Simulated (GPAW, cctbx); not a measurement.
## Zn3CdTe4: the scripts behind a bonding study

Short scripts, each with its output. The cell is our own: ordered zincblende alloy in the eight-atom cube, 1 of 4 Zn sites given to Cd.

**1. Relax the structure**

```text
cell
1.0
     6.300000000    0.000000000    0.000000000
     0.000000000    6.300000000    0.000000000
     0.000000000    0.000000000    6.300000000
Cd Te Zn
1 4 3
Direct
0.000000000 0.000000000 0.000000000
0.250000000 0.250000000 0.250000000
0.250000000 0.750000000 0.750000000
0.750000000 0.250000000 0.750000000
0.750000000 0.750000000 0.250000000
0.000000000 0.500000000 0.500000000
0.500000000 0.000000000 0.500000000
0.500000000 0.500000000 0.000000000
```

```python
from ase.constraints import FixSymmetry
from ase.filters import FrechetCellFilter
from ase.io import read, write
from ase.optimize import BFGS
from ase.parallel import parprint
from gpaw import GPAW, PW, FermiDirac

atoms = read("start.vasp")
atoms.set_constraint(FixSymmetry(atoms))
atoms.calc = GPAW(mode=PW(650), xc="PBE", kpts={"size": (3, 3, 3), "gamma": True},
                 occupations=FermiDirac(0.02), maxiter=160, symmetry={"tolerance": 1e-5}, txt="relax.txt")
BFGS(FrechetCellFilter(atoms), maxstep=0.15).run(fmax=0.02, steps=60)
parprint("cell  %.4f %.4f %.4f  %.2f %.2f %.2f" % tuple(atoms.cell.cellpar()))
parprint("volume %.3f A^3, largest force %.3f eV/A, largest stress %.2f GPa" % (atoms.get_volume(), abs(atoms.get_forces()).max(), 160.218 * abs(atoms.get_stress()).max()))
atoms.set_constraint()
write("relaxed.vasp", atoms, direct=True)
```

```console
$ OMP_NUM_THREADS=1 mpirun -n 4 gpaw python run.py > gpaw.log
```

```text
      Step        Energy          fmax
BFGS:    0      -20.811832        0.927315
BFGS:    1      -20.857452        0.794660
BFGS:    2      -20.992427        0.073594
BFGS:    3      -20.993832        0.071438
BFGS:    4      -20.994104        0.067652
BFGS:    5      -20.994996        0.048175
BFGS:    6      -20.995801        0.037815
BFGS:    7      -20.996296        0.018969
cell  6.2778 6.2778 6.2778  90.00 90.00 90.00
volume 247.415 A^3, largest force 0.011 eV/A, largest stress 0.01 GPa
```

Time: 1.9 min on 4 cores of Arm Neoverse V2 (shared host), peak memory 1.5 GiB.

**2. Build the all-electron density and subtract free atoms**

```text
cell
1.0
     6.277815310    0.000000000    0.000000000
     0.000000000    6.277815310    0.000000000
     0.000000000    0.000000000    6.277815310
Te Cd Zn
4 1 3
Direct
0.259504390 0.259504390 0.259504390
0.259504390 0.740495610 0.740495610
0.740495610 0.259504390 0.740495610
0.740495610 0.740495610 0.259504390
0.000000000 0.000000000 0.000000000
0.000000000 0.500000000 0.500000000
0.500000000 0.000000000 0.500000000
0.500000000 0.500000000 0.000000000
```

```python
import numpy as np
from ase.io import read
from ase.units import Bohr
from gpaw import GPAW, PW, FermiDirac
from gpaw.calculator import GPAW as OldGPAW
from gpaw.mpi import serial_comm, world
from scipy.special import erfc
from scipy.spatial import cKDTree

atoms = read("cell.vasp")
atoms.calc = GPAW(mode=PW(600), xc="PBE", kpts={"size": (4, 4, 4), "gamma": True},
                 occupations=FermiDirac(0.02), maxiter=160, symmetry={"tolerance": 1e-5}, txt="scf.txt")
atoms.get_potential_energy()
rho = atoms.calc.get_all_electron_density(gridrefinement=2)
moments = atoms.get_magnetic_moments() if atoms.calc.get_number_of_spins() == 2 else np.zeros(len(atoms))
total = atoms.get_magnetic_moment() if moments.any() else 0.0
if world.rank == 0:
    free = OldGPAW(mode=PW(600), xc="PBE", txt=None, communicator=serial_comm)
    neutral = atoms.copy()
    neutral.set_initial_magnetic_moments(None)
    free.initialize(neutral)
    free.set_positions(neutral)
    drho = rho - free.get_all_electron_density(gridrefinement=2)
    # GPAW starts from confined atoms: exchange their smooth part for that of the datasets' free atoms
    h = np.stack(np.meshgrid(*[np.fft.fftfreq(n, 1 / n) for n in drho.shape], indexing="ij"), -1)
    gabs = np.linalg.norm(h @ atoms.cell.reciprocal(), axis=-1)
    tails = np.fft.fftn(free.get_pseudo_density(gridrefinement=2))
    g, form, v0 = np.linspace(0, gabs.max(), 1500), {}, 0
    for e in set(atoms.symbols):
        idx = atoms.symbols.search(e)
        d = free.setups[idx[0]].data
        r, w = d.rgd.r_g * Bohr, d.rgd.r_g**2 * d.rgd.dr_g
        j0 = np.sinc(2 * g[:, None] * r)
        smooth = sum(f * p**2 for f, p in zip(d.f_j, d.phit_jg)) + np.sqrt(4 * np.pi) * d.nct_g
        full = sum(f * p**2 for f, p in zip(d.f_j, d.phi_jg)) + np.sqrt(4 * np.pi) * d.nc_g
        phase = sum(np.exp(-2j * np.pi * h @ s) for s in atoms.get_scaled_positions()[idx])
        tails -= np.interp(gabs, g, j0 @ (smooth * w)) * phase * drho.size / atoms.get_volume()
        form[e] = j0 @ (full * w)
        v0 += 2 * np.pi / 3 * 14.3996 * (full * w * r**2).sum() * len(idx)  # V A^3
    tails *= 0.5 * erfc((gabs - 1.8) / 0.25)  # the tails differ at long wavelengths alone
    drho += np.fft.ifftn(tails).real  # crystal minus superposed spherical free atoms
    np.save("drho.npy", drho)
    dv = atoms.get_volume() / drho.size
    print("grid", drho.shape, " electrons %.3f" % (rho.sum() * dv), " moved by bonding %.3f e" % (abs(drho).sum() * dv / 2))
    pts = np.indices(drho.shape).reshape(3, -1).T / drho.shape @ atoms.cell
    shifts = (np.indices((3, 3, 3)).reshape(3, -1).T - 1) @ atoms.cell
    images = (atoms.positions[None] + shifts[:, None]).reshape(-1, 3)
    dist, idx = cKDTree(images).query(pts, k=4)
    out = drho.ravel()[dist[:, 0] > 0.5]
    print("deformation density beyond 0.5 A of the nuclei: max %.3f, min %.3f e/A^3" % (out.max(), out.min()))
    tie = dist < dist[:, :1] + 1e-4
    q = -np.bincount((idx % len(atoms))[tie], (drho.ravel()[:, None] / tie.sum(1, keepdims=True) * tie)[tie], len(atoms)) * dv
    print("atom        x       y       z   Voronoi charge  moment")
    for a, s, c, m in zip(atoms, atoms.get_scaled_positions(), q, moments):
        print("%-2s%-3d %7.4f %7.4f %7.4f %10.3f %10.2f" % (a.symbol, a.index + 1, *s, c, m))
    np.savez("free.npz", g=g, **form)
    print("mean inner potential of superposed free atoms %.3f V" % (v0 / atoms.get_volume()))
    print("total magnetic moment %.3f muB" % total)
```

```console
$ OMP_NUM_THREADS=1 mpirun -n 4 gpaw python run.py > gpaw.log
```

```text
grid (72, 72, 72)  electrons 346.000  moved by bonding 1.545 e
deformation density beyond 0.5 A of the nuclei: max 0.094, min -0.066 e/A^3
atom        x       y       z   Voronoi charge  moment
Te1    0.2595  0.2595  0.2595     -0.163       0.00
Te2    0.2595  0.7405  0.7405     -0.163       0.00
Te3    0.7405  0.2595  0.7405     -0.163       0.00
Te4    0.7405  0.7405  0.2595     -0.163       0.00
Cd5    0.0000  0.0000  0.0000      0.200       0.00
Zn6    0.0000  0.5000  0.5000      0.150       0.00
Zn7    0.5000  0.0000  0.5000      0.150       0.00
Zn8    0.5000  0.5000  0.0000      0.150       0.00
mean inner potential of superposed free atoms 13.599 V
total magnetic moment 0.000 muB
```

Time: 31 s.

**3. Fourier-transform the difference**

```python
from cctbx import adptbx, crystal, miller, xray
from cctbx.eltbx import tiny_pse
import numpy as np

cs = crystal.symmetry(unit_cell=(6.2778, 6.2778, 6.2778, 90, 90, 90), space_group_symbol='Hall: P -4 2 3')  # P-43m
atoms = [  # label, site, U (iso, or U11 U22 U33 U12 U13 U23 in A^2), occupancy
    ("Te1", (0.2595, 0.2595, 0.2595), 0.0000, 1),
    ("Cd1", (0, 0, 0), 0.0000, 1),
    ("Zn1", (0, 0.5, 0.5), 0.0000, 1),
]
xs = xray.structure(crystal_symmetry=cs)
for label, site, u, occ in atoms:
    u = adptbx.u_cif_as_u_star(cs.unit_cell(), u) if isinstance(u, tuple) else u
    xs.add_scatterer(xray.scatterer(label, site=site, u=u, occupancy=occ))
xs.scattering_type_registry(table="wk1995")
drho = np.load("drho.npy")
T = np.array([[1, 0, 0], [0, 1, 0], [0, 0, 1]])  # conventional axes in terms of the primitive ones
dF = np.fft.ifftn(drho) * 247.41476  # electrons a conventional cell, indexed by primitive hkl
ms = miller.build_set(cs, anomalous_flag=False, d_min=0.9).sort("resolution")
iam = ms.structure_factors_from_scatterers(xs, algorithm="direct").f_calc()
p1 = xs.expand_to_p1()
z = np.array([tiny_pse.table(sc.scattering_type).atomic_number() for sc in p1.scatterers()])
x = np.array(p1.sites_frac())
free = np.load("free.npz")
print("static structure factors of the conventional cell: F in electrons, V (Mott-Bethe) in volts")
print("   h  k  l      d  |F| table  |F| free   |F| DFT   change   |V| free  |V| DFT  change %")
for h, d, table in list(zip(ms.indices(), ms.d_spacings().data(), iam.data()))[:26]:
    df = dF[tuple(np.rint(np.linalg.solve(T, h)).astype(int))]
    phase = np.exp(2j * np.pi * x @ h)
    f = sum(np.interp(1 / d, free["g"], free[sc.scattering_type]) * p for sc, p in zip(p1.scatterers(), phase))
    fz = (z * phase).sum()
    c = 14.3996 * d * d / (np.pi * cs.unit_cell().volume())
    v0, v1 = abs(fz - f) * c, abs(fz - f - df) * c
    print("%4d%3d%3d %7.4f %9.3f %9.3f %9.3f %8.3f %9.3f %8.3f %8s" % (h + (d, abs(table), abs(f), abs(f + df), abs(f + df) - abs(f), v0, v1, "%.1f" % (100 * (v1 / v0 - 1)) if v0 > 0.02 else "-")))
```

```console
$ python run.py
```

```text
static structure factors of the conventional cell: F in electrons, V (Mott-Bethe) in volts
   h  k  l      d  |F| table  |F| free   |F| DFT   change   |V| free  |V| DFT  change %
   0  1  0  6.2778     5.444     5.460     5.417   -0.043     0.096    0.127     32.7
   0  1  1  4.4391    17.285    17.303    17.299   -0.004     0.525    0.526      0.3
   1  1  1  3.6245   218.984   219.092   219.360    0.268     7.202    7.134     -0.9
   0  2  0  3.1389    56.982    57.161    57.680    0.519     2.073    1.978     -4.6
   0  2  1  2.8075    25.352    25.375    25.383    0.007     0.722    0.721     -0.1
   1  2  1  2.5629    24.434    24.460    24.435   -0.025     0.690    0.693      0.4
   0  2  2  2.2195   265.697   265.414   264.996   -0.418     7.085    7.124      0.5
   1  2  2  2.0926     5.029     5.082     5.151    0.069     0.113    0.108     -4.8
   0  3  0  2.0926    41.776    41.854    41.848   -0.006     1.070    1.071      0.0
   0  3  1  1.9852    11.837    11.908    11.955    0.047     0.283    0.280     -1.2
   1  3  1  1.8928   179.969   179.752   179.317   -0.435     4.418    4.447      0.7
   2  2  2  1.8122    46.821    47.339    47.242   -0.097     1.111    1.118      0.6
   0  3  2  1.7411    13.222    13.138    13.089   -0.049     0.317    0.320      0.9
   1  3  2  1.6778    22.022    22.080    22.103    0.023     0.498    0.496     -0.2
   0  4  0  1.5695   229.202   228.758   228.603   -0.155     5.081    5.088      0.1
   2  3  2  1.5226    36.450    36.534    36.578    0.044     0.776    0.774     -0.2
   0  4  1  1.5226     3.993     4.082     4.125    0.043     0.080    0.078     -2.3
   1  4  1  1.4797    34.557    34.581    34.591    0.009     0.726    0.725     -0.0
   0  3  3  1.4797    16.230    16.316    16.348    0.033     0.336    0.335     -0.4
   1  3  3  1.4402   157.534   157.302   157.521    0.219     3.318    3.309     -0.3
   0  4  2  1.4038    41.927    42.229    42.109   -0.119     0.746    0.750      0.6
   1  4  2  1.3699    19.443    19.521    19.540    0.020     0.383    0.382     -0.2
   2  3  3  1.3384    16.702    16.733    16.752    0.019     0.327    0.326     -0.2
   2  4  2  1.2815   204.117   203.841   204.065    0.224     4.058    4.051     -0.2
   0  4  3  1.2556    32.890    32.960    32.982    0.022     0.614    0.614     -0.1
   0  5  0  1.2556    25.978    25.895    25.880   -0.015     0.504    0.505      0.1
```

Time: 0.28 s on 1 core of Arm Neoverse V2 (shared host), peak memory 0.09 GiB.

[Outputs are excerpts: Python notices, other lines and further rows are left out; steps that failed or that the build refused (PBEsol, TPSS) are not shown.]

[Logs are printed without paths, hosts, clocks, repeated set-up lines and the standing remarks that a program may print on its own settings, such as how far it seeks lower states.]
